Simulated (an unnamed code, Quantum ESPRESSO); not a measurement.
# The work function of W(100), 5 layers, one monolayer of N on hollow sites, level by level, part 2 of 6

How much energy does it take to lift an electron out of W(100), 5 layers, one monolayer of N on hollow sites, and how far do the settings matter?

Quantum ESPRESSO 7.5; plane-wave DFT, PBE, GBRV ultrasoft pseudopotentials; geometry and cross-check by the unnamed code with PAW datasets.

So far. Step 2 (Relaxation with the unnamed code): The relaxation lowers the energy by 55 meV an atom. Held were the atoms numbered 1, 2 and 3; the forces quoted are those on the free ones.

## (3) Ground state

A dipole correction (tefield, dipfield, eamp = 0) lets each face keep its own vacuum level; its ramp sits in the vacuum at emaxpos, and symmetry is switched off.

Level of this step: plane-wave DFT, PBE, GBRV ultrasoft pseudopotentials (Quantum ESPRESSO 7.5).

File scf.in:

```
&control
  prefix = 'scf'
  outdir = './out'
  pseudo_dir = './pseudo'
  calculation = 'scf'
  tprnfor = .true.
  tefield = .true.
  dipfield = .true.
/
&system
  ibrav = 0
  nat = 6
  ntyp = 2
  ecutwfc = 40
  ecutrho = 200
  occupations = 'smearing'
  smearing = 'mv'
  degauss = 0.02
  edir = 3
  emaxpos = 0.97
  eopreg = 0.04
  eamp = 0.0
/
&electrons
  conv_thr = 1e-07
  mixing_beta = 0.4
  electron_maxstep = 120
  mixing_mode = 'local-TF'
/
ATOMIC_SPECIES
  W   183.8400  w_pbe_v1.2.uspp.F.UPF
  N   14.0070  n_pbe_v1.2.uspp.F.UPF
CELL_PARAMETERS angstrom
  3.16000000000000 0.00000000000000 0.00000000000000
  0.00000000000000 3.16000000000000 0.00000000000000
  0.00000000000000 0.00000000000000 25.32000000000000
ATOMIC_POSITIONS crystal
  W   0.000000000000 0.000000000000 0.327804107400
  W   0.500000000000 0.500000000000 0.390205371200
  W   0.000000000000 0.000000000000 0.452606635100
  W   0.500000000000 0.500000000000 0.515182019510
  W   0.000000000000 0.000000000000 0.584744118007
  N   0.500000000000 0.500000000000 0.598483019604
K_POINTS automatic
  8 8 1 0 0 0
```

The run is started by

```
$ OMP_NUM_THREADS=1 mpirun -n 4 pw.x -nk 4 -in scf.in > scf.out
```

Output:

```text
Program PWSCF v.7.5 starts
[citation notice left out]

     Parallel version (MPI & OpenMP), running on       4 processor cores
     Number of MPI processes:                 4
     Threads/MPI process:                     1

     MPI processes distributed on     1 nodes
[...]
Current dimensions of program PWSCF are:
     Max number of different atomic species (ntypx) = 10
     Max number of k-points (npk) =  40000
     Max angular momentum in pseudopotentials (lmaxx) =  4
     Presently no symmetry can be used with electric field

     K-points division:     npool     =       4
     Subspace diagonalization in iterative solution of the eigenvalue problem:
     a serial algorithm will be used

     G-vector sticks info
     --------------------
     sticks:   dense  smooth     PW     G-vecs:    dense   smooth      PW
     Sum         569     441    145                81503    57953   10203

     Using Slab Decomposition

     bravais-lattice index     =            0
     lattice parameter (alat)  =       5.9715  a.u.
     unit-cell volume          =    1706.2178 (a.u.)^3
     number of atoms/cell      =            6
     number of atomic types    =            2
     number of electrons       =        75.00
     number of Kohn-Sham states=           46
     kinetic-energy cutoff     =      40.0000  Ry
     charge density cutoff     =     200.0000  Ry
     scf convergence threshold =      1.0E-07
     mixing beta               =       0.4000
     number of iterations used =            8  local-TF  mixing
     Exchange-correlation= SLA  PW   PBE  PBE
                           (   1   4   3   4   0   0   0)

     celldm(1)=   5.971535  celldm(2)=   0.000000  celldm(3)=   0.000000
     celldm(4)=   0.000000  celldm(5)=   0.000000  celldm(6)=   0.000000

     crystal axes: (cart. coord. in units of alat)
               a(1) = (   1.000000   0.000000   0.000000 )
               a(2) = (   0.000000   1.000000   0.000000 )
               a(3) = (   0.000000   0.000000   8.012658 )

     reciprocal axes: (cart. coord. in units 2 pi/alat)
               b(1) = (  1.000000  0.000000  0.000000 )
               b(2) = (  0.000000  1.000000  0.000000 )
               b(3) = (  0.000000  0.000000  0.124803 )

     PseudoPot. # 1 for W  read from file:
     ./pseudo/w_pbe_v1.2.uspp.F.UPF
     Pseudo is Ultrasoft + core correction, Zval = 14.0
     Generated by new atomic code, or converted to UPF format
     Using radial grid of  923 points,  8 beta functions with:
                l(1) =   0
                l(2) =   0
                l(3) =   0
                l(4) =   1
                l(5) =   1
                l(6) =   2
                l(7) =   2
                l(8) =   3
     Q(r) pseudized with  6 coefficients,  rinner =    1.350   1.350   1.350
                                                       1.350   1.350   1.350
                                                       1.350

     PseudoPot. # 2 for N  read from file:
     ./pseudo/n_pbe_v1.2.uspp.F.UPF
     Pseudo is Ultrasoft + core correction, Zval =  5.0
     Generated by new atomic code, or converted to UPF format
     Using radial grid of  729 points,  4 beta functions with:
                l(1) =   0
                l(2) =   0
                l(3) =   1
                l(4) =   1
     Q(r) pseudized with  8 coefficients,  rinner =    0.900   0.900   0.900

     atomic species   valence    mass     pseudopotential
     W                14.00   183.84000     W ( 1.00)
     N                 5.00    14.00700     N ( 1.00)

     No symmetry found

   Cartesian axes

     site n.     atom                  positions (alat units)
         1        W      tau(   1) = (   0.0000000   0.0000000   2.6265823  )
         2        W      tau(   2) = (   0.5000000   0.5000000   3.1265823  )
         3        W      tau(   3) = (   0.0000000   0.0000000   3.6265823  )
         4        W      tau(   4) = (   0.5000000   0.5000000   4.1279774  )
         5        W      tau(   5) = (   0.0000000   0.0000000   4.6853548  )
         6        N      tau(   6) = (   0.5000000   0.5000000   4.7954399  )

     number of k points=    34  Marzari-Vanderbilt smearing, width (Ry)=  0.0200
                       cart. coord. in units 2pi/alat
        k(    1) = (   0.0000000   0.0000000   0.0000000), wk =   0.0312500
        k(    2) = (   0.0000000   0.1250000   0.0000000), wk =   0.0625000
        k(    3) = (   0.0000000   0.2500000   0.0000000), wk =   0.0625000
        k(    4) = (   0.0000000   0.3750000   0.0000000), wk =   0.0625000
        k(    5) = (   0.0000000  -0.5000000   0.0000000), wk =   0.0312500
        k(    6) = (   0.1250000   0.0000000   0.0000000), wk =   0.0625000
        k(    7) = (   0.1250000   0.1250000   0.0000000), wk =   0.0625000
        k(    8) = (   0.1250000   0.2500000   0.0000000), wk =   0.0625000
        k(    9) = (   0.1250000   0.3750000   0.0000000), wk =   0.0625000
        k(   10) = (   0.1250000  -0.5000000   0.0000000), wk =   0.0625000
[...]
k(   34) = (  -0.5000000  -0.5000000   0.0000000), wk =   0.0312500

     Dense  grid:    81503 G-vectors     FFT dimensions: (  27,  27, 216)

     Smooth grid:    57953 G-vectors     FFT dimensions: (  25,  25, 200)

     Initial potential from superposition of free atoms

     starting charge      74.4983, renormalised to      75.0000

     negative rho (up, down):  3.199E-01 0.000E+00

     Adding external electric field

     Computed dipole along edir(3) :
        Dipole               -0.2325 Ry au,         -0.5911 Debye
        Dipole field         -0.0017 Ry au,

        Potential amp.        0.1573 Ry
        Total length         45.9340 bohr

     Starting wfcs are   69 randomized atomic wfcs

     Self-consistent Calculation

     iteration #  1     ecut=    40.00 Ry     beta= 0.40
     Davidson diagonalization with overlap
     ethr =  1.00E-02,  avg # of iterations =  2.0

     negative rho (up, down):  3.183E-01 0.000E+00

     Adding external electric field

     Computed dipole along edir(3) :
        Dipole               -0.2328 Ry au,         -0.5917 Debye
        Dipole field         -0.0017 Ry au,

        Potential amp.        0.1575 Ry
        Total length         45.9340 bohr

[...]
Dipole                0.0790 Ry au,          0.2008 Debye
[...]
total energy              =    -815.56502621 Ry
     estimated scf accuracy    <       0.00007146 Ry

     iteration # 24     ecut=    40.00 Ry     beta= 0.40
[...]
negative rho (up, down):  3.322E-01 0.000E+00

[...]
Dipole                0.0764 Ry au,          0.1943 Debye
[...]
total energy              =    -815.56502535 Ry
     estimated scf accuracy    <       0.00007421 Ry

     iteration # 25     ecut=    40.00 Ry     beta= 0.40
[...]
negative rho (up, down):  3.323E-01 0.000E+00

[...]
Dipole                0.0758 Ry au,          0.1926 Debye
[...]
total energy              =    -815.56502604 Ry
     estimated scf accuracy    <       0.00000049 Ry

     iteration # 26     ecut=    40.00 Ry     beta= 0.40
[...]
negative rho (up, down):  3.323E-01 0.000E+00

[...]
Dipole                0.0757 Ry au,          0.1924 Debye
[...]
total energy              =    -815.56502620 Ry
     estimated scf accuracy    <       0.00000058 Ry

     iteration # 27     ecut=    40.00 Ry     beta= 0.40
[...]
negative rho (up, down):  3.323E-01 0.000E+00

[...]
Dipole                0.0756 Ry au,          0.1921 Debye
[...]
total energy              =    -815.56502627 Ry
     estimated scf accuracy    <       0.00000013 Ry

     iteration # 28     ecut=    40.00 Ry     beta= 0.40
[...]
negative rho (up, down):  3.323E-01 0.000E+00

[...]
Dipole                0.0755 Ry au,          0.1918 Debye
[...]
total energy              =    -815.56502628 Ry
     estimated scf accuracy    <       0.00000054 Ry

     iteration # 29     ecut=    40.00 Ry     beta= 0.40
[...]
negative rho (up, down):  3.323E-01 0.000E+00

[...]
Dipole                0.0754 Ry au,          0.1915 Debye
[...]
total energy              =    -815.56502627 Ry
     estimated scf accuracy    <       0.00000023 Ry

     iteration # 30     ecut=    40.00 Ry     beta= 0.40
[...]
negative rho (up, down):  3.323E-01 0.000E+00

[...]
Dipole                0.0751 Ry au,          0.1910 Debye
[...]
End of self-consistent calculation

          k = 0.0000 0.0000 0.0000 (  7233 PWs)   bands (ev):

   -70.4405 -69.1918 -69.0599 -68.9421 -68.8285 -34.5881 -34.5881 -34.4901
   -33.6607 -33.5159 -33.5159 -33.4345 -33.2454 -33.2284 -33.2284 -32.9598
   -32.9598 -32.8101 -32.6797 -32.6797 -11.6108  -3.6946  -1.6495  -0.6753
    -0.4422   0.2964   0.5157   0.6216   1.3100   1.3100   2.0066   3.5554
     3.5554   4.0787   4.0787   4.0824   4.1241   4.7199   4.8550   4.9937
     4.9937   5.0964   6.1513   6.2995   6.5913   6.8413

          k = 0.0000 0.1250 0.0000 (  7268 PWs)   bands (ev):

   -70.4390 -69.1866 -69.0594 -68.9386 -68.8328 -34.6324 -34.5815 -34.4890
   -33.6813 -33.5960 -33.4902 -33.3833 -33.3550 -33.2166 -33.1296 -33.0284
   -32.9675 -32.7699 -32.7021 -32.7019 -11.4356  -3.3736  -1.5058  -0.5911
    -0.4185  -0.0306   0.4779   0.6216   0.7365   1.4178   2.4067   3.2988
     3.5317   3.5392   3.6896   4.1725   4.3882   4.8264   4.9120   5.0291
     5.4838   5.5640   6.0570   6.3856   6.6710   7.1093

          k = 0.0000 0.2500 0.0000 (  7262 PWs)   bands (ev):

   -70.4354 -69.1732 -69.0592 -68.9280 -68.8450 -34.7337 -34.5655 -34.4889
   -33.7555 -33.7004 -33.4364 -33.4200 -33.3589 -33.1865 -33.1138 -33.0649
   -32.9879 -32.7820 -32.7634 -32.6947 -10.9793  -2.5419  -1.8957  -1.0942
    -0.4360  -0.1950  -0.0102   0.6664   1.2523   2.2182   2.7174   2.9629
     3.0635   3.5049   3.8467   3.9897   4.1999   4.7783   4.9908   5.4207
     5.7415   6.0103   6.2778   6.5438   6.7883   6.8785

          k = 0.0000 0.3750 0.0000 (  7240 PWs)   bands (ev):

   -70.4318 -69.1585 -69.0607 -68.9108 -68.8634 -34.8308 -34.5492 -34.4922
   -33.8284 -33.7936 -33.4923 -33.3767 -33.3287 -33.1575 -33.1050 -33.0907
   -33.0088 -32.8433 -32.7943 -32.6814 -10.4559  -3.0439  -1.6661  -1.1788
    -0.9884  -0.2729   0.3738   0.9206   1.9458   2.2144   2.4733   2.7215
     3.4161   3.5142   4.0937   4.5288   4.6197   4.8894   5.4803   5.5271
     5.5504   5.8935   6.2616   6.8008   7.0640   7.4072

          k = 0.0000-0.5000 0.0000 (  7184 PWs)   bands (ev):

   -70.4303 -69.1519 -69.0619 -68.8949 -68.8796 -34.8697 -34.5423 -34.4943
   -33.8494 -33.8375 -33.5207 -33.3839 -33.2741 -33.1564 -33.1009 -33.0997
   -33.0087 -32.8903 -32.7937 -32.6786 -10.2095  -3.5126  -1.4909  -1.4390
    -0.6444  -0.5264   0.8497   0.9845   2.0146   2.0619   2.3283   2.7702
     3.2946   3.4475   4.3117   4.4430   4.8062   5.5183   5.6108   5.7316
     5.8533   6.0906   6.6775   7.0580   7.3204   7.4156

          k = 0.1250 0.0000 0.0000 (  7268 PWs)   bands (ev):

   -70.4390 -69.1866 -69.0594 -68.9386 -68.8328 -34.6324 -34.5815 -34.4890
   -33.6813 -33.5960 -33.4902 -33.3833 -33.3550 -33.2166 -33.1296 -33.0284
   -32.9675 -32.7699 -32.7021 -32.7019 -11.4356  -3.3736  -1.5058  -0.5911
    -0.4185  -0.0306   0.4779   0.6216   0.7365   1.4178   2.4067   3.2988
     3.5317   3.5392   3.6896   4.1725   4.3882   4.8264   4.9120   5.0291
     5.4838   5.5640   6.0570   6.3856   6.6710   7.1093

[...]
the Fermi energy is     4.9973 ev

!    total energy              =    -815.56502627 Ry
     estimated scf accuracy    <          2.9E-09 Ry
     smearing contrib. (-TS)   =      -0.00097789 Ry
     internal energy E=F+TS    =    -815.56404838 Ry

     The total energy is F=E-TS. E is the sum of the following terms:
     one-electron contribution =   -7134.67417853 Ry
     hartree contribution      =    3566.43666868 Ry
     xc contribution           =    -211.14500941 Ry
     ewald contribution        =    2963.81842929 Ry
     electric field correction =       0.00004158 Ry

     convergence has been achieved in  30 iterations

     negative rho (up, down):  3.323E-01 0.000E+00

     Forces acting on atoms (cartesian axes, Ry/au):

     atom    1 type  1   force =     0.00000000   -0.00000001    0.05395667
     atom    2 type  1   force =     0.00000001    0.00000001   -0.06809155
     atom    3 type  1   force =    -0.00000000   -0.00000000    0.01382638
     atom    4 type  1   force =    -0.00000000   -0.00000000   -0.00221475
     atom    5 type  1   force =    -0.00000001    0.00000001   -0.00205944
     atom    6 type  2   force =     0.00000001    0.00000000    0.00458269

     Total force =     0.088142     Total SCF correction =     0.000336

[...]
=------------------------------------------------------------------------------=
   JOB DONE.
=------------------------------------------------------------------------------=
[key lines of the parts left out:]
Dipole field          0.0006 Ry au,
```

This step gave:

```
free energy             : -11096.3275 eV
Fermi energy            : 4.997 eV
dipole along the normal : 0.03977 e·Å
```

The run needed 30 iterations to bring the estimated error under 1e-07 Ry; the largest force on any atom, held or free, is 1.75 eV/Å.

## (4) Electrostatic potential

The vacuum level is read from the electrostatic potential (plot_num = 11), averaged over planes.

File pot.in:

```
&inputpp
  prefix = 'scf'
  outdir = './out'
  filplot = 'pot.dat'
  plot_num = 11
/
```

The run is started by

```
$ OMP_NUM_THREADS=1 mpirun -n 4 pp.x -in pot.in > pot.out
```

Output:

```text
[banner, memory and clock lines left out]
Program POST-PROC v.7.5 starts

          URL

     ./out/scf.save/

     IMPORTANT: XC functional enforced from input :
     Exchange-correlation= PBE
                           (   1   4   3   4   0   0   0)
     Any further DFT definition will be discarded
     Please, verify this is what you really want

     negative rho (up, down):  3.323E-01 0.000E+00

     Adding external electric field

     Computed dipole along edir(3) :
        Dipole                0.0751 Ry au,          0.1910 Debye
        Dipole field          0.0006 Ry au,

        Potential amp.       -0.0508 Ry
        Total length         45.9340 bohr

     Calling punch_plot, plot_num =  11

     Adding external electric field

     Computed dipole along edir(3) :
        Dipole                0.0751 Ry au,          0.1910 Debye
        Dipole field          0.0006 Ry au,

        Potential amp.       -0.0508 Ry
        Total length         45.9340 bohr

     Writing data to file  pot.dat
     Message from routine chdens:
     namelist plot not found or invalid, exiting
```

Numbers from this step:

| Quantity | Value |
| --- | --- |
| work function of the upper face | 3.489 eV |
| slope of the potential above | 2.16e-4 eV/Å |
| upper vacuum line continued to the top atoms, over the Fermi level | 3.488 eV |
| work function of the lower face | 4.209 eV |
| slope of the potential below | -7.41e-4 eV/Å |
| lower vacuum line continued to the bottom atoms, over the Fermi level | 4.205 eV |

Electrostatic potential energy of an electron, with the sawtooth; zero at the Fermi level. The potential energy, planar mean by z:

| z (Å) | potential energy, planar mean (eV) |
| --- | --- |
| 0.0 | 4.03 |
| 0.5 | 4.21 |
| 1.0 | 4.21 |
| 1.5 | 4.21 |
| 2.0 | 4.21 |
| 2.5 | 4.21 |
| 3.0 | 4.21 |
| 3.5 | 4.21 |
| 4.0 | 4.21 |
| 4.5 | 4.20 |
| 5.0 | 4.18 |
| 5.5 | 4.11 |
| 6.0 | 3.93 |
| 6.5 | 3.37 |
| 7.0 | 1.76 |
| 7.5 | -2.86 |
| 8.0 | -8.67 |
| 8.5 | -9.85 |
| 9.0 | -8.01 |
| 9.5 | -9.35 |
| 10.0 | -10.6 |
| 10.5 | -8.77 |
| 11.0 | -9.34 |
| 11.5 | -10.7 |
| 12.0 | -8.94 |
| 12.5 | -9.09 |
| 13.0 | -10.8 |
| 13.5 | -8.55 |
| 14.0 | -6.93 |
| 14.5 | -12.0 |
| 15.0 | -19.1 |
| 15.5 | -9.93 |
| 16.0 | 0.204 |
| 16.5 | 2.67 |
| 17.0 | 3.26 |
| 17.5 | 3.42 |
| 18.0 | 3.46 |
| 18.5 | 3.48 |
| 19.0 | 3.49 |
| 19.5 | 3.49 |
| 20.0 | 3.49 |
| 20.5 | 3.49 |
| 21.0 | 3.49 |
| 21.5 | 3.49 |
| 22.0 | 3.49 |
| 22.5 | 3.49 |
| 23.0 | 3.49 |
| 23.5 | 3.49 |
| 24.0 | 3.49 |
| 24.5 | 3.49 |
| 25.0 | 3.80 |

Electrostatic potential energy in the ca plane at fractional y = 0.500, with atoms of W and N within 0.2 Å of it. With pseudopotentials it is smooth inside the atoms' cores, unlike the true potential.

Ten even steps from '0' (-40 eV) to '9' (4 eV), each cell a mean:
```
99999998888999988888888899999999999999999999
99999975446899875457888899999999999999999999
99999852013689741014773369999999999999999999
99999840002588620003640039999999999999999999
99999841002688730003760049999999999999999999
99999864225799853236886689999999999999999999
99999987678899887678888899999999999999999999
99999999889999998889888899999999999999999999
```
Columns run along c (16.0 Å, from fractional 0.28 to 0.91 of the cell; values clipped at the 3rd and 97th percentile), rows up along a (3.2 Å). Atoms in or near the plane, at fractional coordinates: W at (0.39, 0.50), W at (0.52, 0.50), N at (0.60, 0.50).

The vacuum is flat to 0.7 meV/Å, so its level is well defined. Inside the slab the curve depends on the local part of the pseudopotentials; only the vacuum level has a meaning of its own.

## (5) Macroscopic average

average.x takes the planar mean and smooths it over a window of one repeat.

File avg.in:

```
1
pot.dat
1.0
641
3
2.9857672769
```

The run is started by

```
$ OMP_NUM_THREADS=1 average.x < avg.in > avg.out
```

Output:

```text
[banner, memory and clock lines left out]
Program AVERAGE v.7.5 starts

          URL

     Reading header from file  pot.dat
     Reading data from file  pot.dat
     Output written to file avg.dat

[...]
```

Read from the output:

```
average.x's running mean inside the slab, on the run's own zero                  : -4.603 eV
mean potential by an exact Fourier window inside the slab, on the run's own zero : -4.602 eV
```

The potential energy (planar mean) oscillates, so the rows of the table below give means over windows of 1.62 Å about each position, cut where the curve ends. Its maxima inside the range that stand out by 2 % of the span (Å: eV): 9.0: -7.93, 10.7: -8.52, 12.2: -8.47, 13.9: -6.63. Its minima: 8.4: -10.1, 9.9: -10.7, 11.5: -10.8, 13.0: -10.8, 15.1: -19.2.

Electrostatic potential energy of an electron, with the sawtooth; zero at the Fermi level; window 1.5800 Å. The potential energy by z; means over each step:

```csv
z (Å),planar mean (eV),running mean (eV)
0.81,4.20,4.16
2.43,4.21,4.21
4.05,4.20,4.20
5.67,3.99,3.87
7.29,-1.59,-1.80
8.91,-9.11,-8.92
10.53,-9.65,-9.58
12.15,-9.67,-9.61
13.77,-8.99,-9.75
15.39,-10.3,-9.09
17.01,3.06,2.66
18.63,3.48,3.47
20.25,3.49,3.49
21.87,3.49,3.49
23.49,3.49,3.50
25.11,3.68,3.73
```

Where the running mean is not flat inside, average.x's window, rounded to the grid, doesn't match the spacings there.

(Continued in part 3 of 6.)

[Logs are printed without paths, hosts, clocks, repeated set-up lines and the standing remarks that a program may print on its own settings, such as how far it seeks lower states.]

[Hosts, paths, dates, database ids (printed as entryN), source tags and the programs' standing remarks are cut or masked in the printed files.]

[Maps of the electrostatic potential energy from the unnamed code leave out the sawtooth potential of an applied field or a dipole correction, so their vacuum need not be flat; planar profiles and work functions include it.]
